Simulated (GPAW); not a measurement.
**2H-TaSe2 monolayer in an electric field**

How does 2H-TaSe2 monolayer screen a perpendicular field?

Calculated with GPAW 26.7.0; GPAW, PAW setups; layer in a repeated cell with vacuum, relaxation of atoms and in-plane cell, in the first sound run; inputs show where later runs differ.

### Step 1. The structure

The cell holds 3 atoms: 2 Se and 1 Ta. Cell: a = 3.470 Å, b = 3.470 Å, c = 19.768 Å, α = 90.0°, β = 90.0°, γ = 120.0°. Vacuum lies along c.

### Step 2. Relaxing the atoms

Forces are removed first; all later runs use this geometry.

The input, run.py:

```python
import json
import numpy as np
from ase import Atoms
from ase.filters import FrechetCellFilter
from ase.optimize import BFGS
from gpaw import GPAW, PW

slab = Atoms(
    ['Se', 'Ta', 'Se'],
    positions=[
        [-0.00000, 2.00341, 8.00000],
        [0.00000, 0.00000, 9.88384],
        [-0.00000, 2.00341, 11.76769]],
    cell=[[3.47, 0.0, 0.0], [-1.735, 3.00511, 0.0], [0.0, 0.0, 19.7677]],
    pbc=[True, True, True])

slab.calc = GPAW(mode=PW(600), xc='PBE', kpts={'size': (9, 9, 1), 'gamma': True},
                 occupations={'name': 'fermi-dirac', 'width': 0.05}, nbands='160%',
                 convergence={'density': 1e-05}, maxiter=200,
                 symmetry={'tolerance': 1e-3}, txt='slab.txt')
result = {}
# The in-plane cell is free; stress needs a cell that repeats along all three vectors
path = []
opt = BFGS(FrechetCellFilter(slab, mask=[1, 1, 0, 0, 0, 1]), maxstep=0.2)
opt.attach(lambda: path.append((slab.get_potential_energy(), slab.positions.tolist(), slab.get_forces().tolist())))
result['relaxed'] = bool(opt.run(fmax=0.02, steps=45))
result['path'] = path
result['cell'] = slab.cell.tolist()
print('in-plane lattice', slab.cell.cellpar().round(4)[[0, 1, 5]])
energy = slab.get_potential_energy()
fermi = slab.calc.get_fermi_level()
v = slab.calc.get_electrostatic_potential().mean((0, 1)) - fermi
n = slab.calc.get_pseudo_density().mean((0, 1))
L = slab.cell[2, 2]
z = np.arange(len(v)) * L / len(v)
low, high = slab.positions[:, 2].min(), slab.positions[:, 2].max()
below, above = np.interp([low - 5.8, high + 5.8], z, v)
slopes = [np.interp(x, z, np.gradient(v, z)) for x in (low - 5.8, high + 5.8)]
eps = np.array([[slab.calc.get_eigenvalues(k, s) for k in range(len(slab.calc.get_ibz_k_points()))]
                for s in range(slab.calc.get_number_of_spins())]) - fermi
top, bottom = eps[eps < 0].max(), eps[eps > 0].min()
dipole = slab.get_dipole_moment()[2]
print(f'energy {energy:.4f} eV, Fermi level {fermi:.4f} eV, dipole {dipole:.5f} e A')
print(f'potential 5.8 A off the faces, from the Fermi level: lower {below:.4f} eV, upper {above:.4f} eV')
print(f'slope of the potential there: lower {slopes[0]:.5f}, upper {slopes[1]:.5f} eV/A')
print(f'nearest levels on the mesh: {top:.4f} and {bottom:.4f} eV')
print('magnetic moment', round(slab.get_magnetic_moment(), 3))
result.update(energy=energy, fermi=fermi, dipole=dipole, below=below, above=above, slopes=slopes, edges=[top, bottom],
              z=z.tolist(), v=v.tolist(), n=n.tolist(), positions=slab.positions.tolist(),
              forces=slab.get_forces(apply_constraint=False).tolist(), moments=slab.get_magnetic_moments().tolist())
json.dump(result, open('result.json', 'w'))
```

Command:

```console
$ OMP_NUM_THREADS=1 OPENBLAS_NUM_THREADS=1 python run.py
```

The program printed:

```text
Step          Energy          fmax
BFGS:    0      -18.765240        2.434741
BFGS:    1      -18.939627        2.080755
BFGS:    2      -19.237842        0.967736
BFGS:    3      -19.288279        0.343509
BFGS:    4      -19.295264        0.360227
BFGS:    5      -19.310621        0.250323
BFGS:    6      -19.315033        0.102723
BFGS:    7      -19.316066        0.018390
in-plane lattice [  3.4746   3.4746 120.    ]
energy -19.3047 eV, Fermi level -1.3464 eV, dipole -0.00001 e A
potential 5.8 A off the faces, from the Fermi level: lower 5.3921 eV, upper 5.3927 eV
slope of the potential there: lower -0.00014, upper -0.00012 eV/A
nearest levels on the mesh: -0.0024 and 0.0181 eV
magnetic moment 0.0
```

The job ended after 1.8 min (1 thread of AMD EPYC 9B14 (Zen 4), shared host; peak memory 0.32 GiB).

Numbers from this step:

| Quantity | Value |
| --- | --- |
| dipole along the normal | -1.45e-5 e·Å |
| levels nearest the Fermi level on the mesh | -0.002438, 0.01811 eV from the Fermi level |

Table of electrostatic potential energy of an electron (without an applied field's), less the Fermi level, planar mean by z:

```csv
z (Å),"electrostatic potential energy of an electron (without an applied field's), less the Fermi level, planar mean (eV)"
0,5.39
1,5.39
2,5.39
3,5.39
4,5.39
5,5.39
6,5.33
7,4.09
8,-13.9
9,-4.82
10,-18.1
11,-6.33
12,-6.42
13,4.75
14,5.36
15,5.39
16,5.39
17,5.39
18,5.39
19,5.39
```

The pseudo valence density, planar mean oscillates, so the rows of the table below give means over windows of 1 Å about each position, cut where the curve ends. Its maxima inside the range that stand out by 2 % of the span (Å: e/Å³): 7.8: 0.346, 8.6: 0.432, 9.9: 1.12, 11.1: 0.432, 12.0: 0.346. Its minima: 8.1: 0.217, 9.0: 0.396, 10.8: 0.396, 11.6: 0.217.

Pseudo valence density, planar mean against z; means over each step:

| z (Å) | pseudo valence density, planar mean (e/Å³) |
| --- | --- |
| 4 | 1.2e-5 |
| 5 | 2.3e-4 |
| 6 | 0.00467 |
| 7 | 0.0885 |
| 8 | 0.288 |
| 9 | 0.455 |
| 10 | 0.853 |
| 11 | 0.392 |
| 12 | 0.261 |
| 13 | 0.0469 |
| 14 | 0.00234 |
| 15 | 1.1e-4 |
| 16 | 5.9e-6 |

The relaxation lowered the energy of the cell by 0.556 eV (energies extrapolated to zero smearing; the optimiser's log prints free energies). The largest force left on a free atom is 0.018 eV/Å.

### Step 3. The slab's potential

With the geometry fixed, the planar mean of the potential gives the vacuum level on each side.

This step: GPAW, PAW setups; slab in vacuum (GPAW 26.7.0).

The cell differs from the one that the last finished run ended in (c 19.768 → 19.348 Å).

run.py, as its differences from that of step 2:

```diff
@@ -3,4 +3,2 @@
 from ase import Atoms
-from ase.filters import FrechetCellFilter
-from ase.optimize import BFGS
 from gpaw import GPAW, PW
@@ -10,21 +8,14 @@
     positions=[
-        [-0.00000, 2.00341, 8.00000],
-        [0.00000, 0.00000, 9.88384],
-        [-0.00000, 2.00341, 11.76769]],
-    cell=[[3.47, 0.0, 0.0], [-1.735, 3.00511, 0.0], [0.0, 0.0, 19.7677]],
-    pbc=[True, True, True])
+        [0.00000, 2.00608, 8.00000],
+        [-0.00000, -0.00000, 9.67415],
+        [0.00000, 2.00608, 11.34832]],
+    cell=[[3.47462, -0.0, 0.0], [-1.73731, 3.00911, 0.0], [0.0, 0.0, 19.3483]],
+    pbc=[True, True, False])
 
-slab.calc = GPAW(mode=PW(600), xc='PBE', kpts={'size': (9, 9, 1), 'gamma': True},
+slab.calc = GPAW(mode=PW(400), xc='PBE', kpts={'size': (9, 9, 1), 'gamma': True},
                  occupations={'name': 'fermi-dirac', 'width': 0.05}, nbands='160%',
                  convergence={'density': 1e-05}, maxiter=200,
+                 poissonsolver={'dipolelayer': 'xy'},
                  symmetry={'tolerance': 1e-3}, txt='slab.txt')
 result = {}
-# The in-plane cell is free; stress needs a cell that repeats along all three vectors
-path = []
-opt = BFGS(FrechetCellFilter(slab, mask=[1, 1, 0, 0, 0, 1]), maxstep=0.2)
-opt.attach(lambda: path.append((slab.get_potential_energy(), slab.positions.tolist(), slab.get_forces().tolist())))
-result['relaxed'] = bool(opt.run(fmax=0.02, steps=45))
-result['path'] = path
-result['cell'] = slab.cell.tolist()
-print('in-plane lattice', slab.cell.cellpar().round(4)[[0, 1, 5]])
 energy = slab.get_potential_energy()
```

The program printed:

```text
energy -19.2770 eV, Fermi level -1.2596 eV, dipole 0.00028 e A
potential 5.8 A off the faces, from the Fermi level: lower 5.3949 eV, upper 5.3923 eV
slope of the potential there: lower -0.00001, upper 0.00001 eV/A
nearest levels on the mesh: -0.0024 and 0.0181 eV
magnetic moment 0.0
```

Elapsed: 15 s, on 1 thread; peak memory 0.19 GiB.

Numbers from this step:

| Item | Value |
| --- | --- |
| dipole along the normal | 2.76e-4 e·Å |
| levels nearest the Fermi level on the mesh | -0.002441, 0.01806 eV from the Fermi level |
| upper work function | 5.392 eV |
| lower work function | 5.395 eV |

Electrostatic potential energy of an electron (without an applied field's), less the Fermi level, planar mean against z:

```
z (Å)  electrostatic potential energy of an electron (without an applied field's), less the Fermi level, planar mean (eV)
  0.0                                                                                                                5.39
  0.5                                                                                                                5.39
  1.0                                                                                                                5.39
  1.5                                                                                                                5.39
  2.0                                                                                                                5.39
  2.5                                                                                                                5.39
  3.0                                                                                                                5.39
  3.5                                                                                                                5.39
  4.0                                                                                                                5.39
  4.5                                                                                                                5.39
  5.0                                                                                                                5.39
  5.5                                                                                                                5.37
  6.0                                                                                                                5.28
  6.5                                                                                                                4.86
  7.0                                                                                                                2.96
  7.5                                                                                                               -4.83
  8.0                                                                                                               -17.6
  8.5                                                                                                               -7.27
  9.0                                                                                                               -6.74
  9.5                                                                                                               -17.3
 10.0                                                                                                               -14.3
 10.5                                                                                                               -5.13
 11.0                                                                                                               -10.9
 11.5                                                                                                               -15.6
 12.0                                                                                                               -1.39
 12.5                                                                                                                3.84
 13.0                                                                                                                5.06
 13.5                                                                                                                5.32
 14.0                                                                                                                5.38
 14.5                                                                                                                5.39
 15.0                                                                                                                5.39
 15.5                                                                                                                5.39
 16.0                                                                                                                5.39
 16.5                                                                                                                5.39
 17.0                                                                                                                5.39
 17.5                                                                                                                5.39
 18.0                                                                                                                5.39
 18.5                                                                                                                5.39
 19.0                                                                                                                5.39
```

The pseudo valence density, planar mean by z:

| z (Å) | pseudo valence density, planar mean (e/Å³) |
| --- | --- |
| 0.00 | 0 |
| 0.43 | 0 |
| 1.07 | 1.1e-6 |
| 1.50 | 0 |
| 2.15 | 0 |
| 2.58 | 0 |
| 3.01 | 0 |
| 3.65 | 5.9e-6 |
| 4.08 | 1.9e-5 |
| 4.73 | 1.3e-4 |
| 5.16 | 4.6e-4 |
| 5.59 | 0.00169 |
| 6.23 | 0.0121 |
| 6.66 | 0.0449 |
| 7.31 | 0.246 |
| 7.74 | 0.319 |
| 8.17 | 0.299 |
| 8.81 | 0.396 |
| 9.24 | 0.637 |
| 9.89 | 0.947 |
| 10.32 | 0.448 |
| 10.96 | 0.425 |
| 11.39 | 0.202 |
| 11.82 | 0.338 |
| 12.47 | 0.0838 |
| 12.90 | 0.0235 |
| 13.54 | 0.00325 |
| 13.97 | 8.8e-4 |
| 14.40 | 2.4e-4 |
| 15.05 | 3.5e-5 |
| 15.48 | 9.6e-6 |
| 16.12 | 2.3e-6 |
| 16.55 | 1.3e-6 |
| 16.98 | 0 |
| 17.63 | 0 |
| 18.06 | 0 |
| 18.70 | 1.1e-6 |
| 19.13 | 1.1e-6 |

The potential is flat to 1.3e-5 eV/Å where it is read, so the vacuum is wide enough.

### Step 4. In a field

A uniform field along the normal polarises the slab; the atoms stay fixed, so this is the electronic response alone.

run.py, as its differences from that of step 3:

```diff
@@ -4,2 +4,3 @@
 from gpaw import GPAW, PW
+from gpaw.external import ConstantElectricField
 
@@ -18,2 +19,3 @@
                  poissonsolver={'dipolelayer': 'xy'},
+                 external=ConstantElectricField(-0.2, [0, 0, 1]),
                  symmetry={'tolerance': 1e-3}, txt='slab.txt')
```

The program printed:

```text
energy -19.2835 eV, Fermi level -1.2612 eV, dipole -0.06440 e A
potential 5.8 A off the faces, from the Fermi level: lower 4.8387 eV, upper 5.9533 eV
slope of the potential there: lower -0.00001, upper 0.00002 eV/A
nearest levels on the mesh: -0.0025 and 0.0181 eV
magnetic moment 0.0
```

Run time: 50 s. Hardware: 1 thread; peak memory 0.26 GiB.

This step gave:

* dipole along the normal: -0.06440 e·Å
* levels nearest the Fermi level on the mesh: -0.002499, 0.01805 eV from the Fermi level
* potential below the slab, the applied field's own ramp left out: 4.839 eV from the Fermi level
* potential above the slab, the applied field's own ramp left out: 5.953 eV from the Fermi level

Table of electrostatic potential energy of an electron (without an applied field's), less the Fermi level, planar mean by z:

z (Å), electrostatic potential energy of an electron (without an applied field's), less the Fermi level, planar mean (eV) and a bar from the least value:
```
      0.0        5.4 #############################
      0.5        4.8 #############################
      1.0        4.8 #############################
      1.5        4.8 #############################
      2.0        4.8 #############################
      2.5        4.8 #############################
      3.0        4.8 #############################
      3.5        4.8 #############################
      4.0        4.8 #############################
      4.5        4.8 #############################
      5.0        4.8 #############################
      5.5        4.8 #############################
      6.0        4.7 ############################
      6.5        4.3 ############################
      7.0        2.5 ##########################
      7.5       -5.2 ################
      8.0      -17.9 
      8.5       -7.5 #############
      9.0       -6.9 ##############
      9.5      -17.3 #
     10.0      -14.2 #####
     10.5       -5.0 ################
     11.0      -10.6 #########
     11.5      -15.3 ###
     12.0       -1.0 #####################
     12.5        4.3 ############################
     13.0        5.6 ##############################
     13.5        5.9 ##############################
     14.0        5.9 ##############################
     14.5        5.9 ##############################
     15.0        6.0 ##############################
     15.5        6.0 ##############################
     16.0        6.0 ##############################
     16.5        6.0 ##############################
     17.0        6.0 ##############################
     17.5        6.0 ##############################
     18.0        6.0 ##############################
     18.5        6.0 ##############################
     19.0        5.9 ##############################
```

The dipole is now -0.0644 e Å, against 2.8e-4 in the run without a field.

[end of part 1 of 3]

[Logs are printed without paths, hosts, clocks, repeated set-up lines and the standing remarks that a program may print on its own settings, such as how far it seeks lower states.]

[Hosts, paths, dates, database ids (printed as entryN), source tags and the programs' standing remarks are cut or masked in the printed files.]
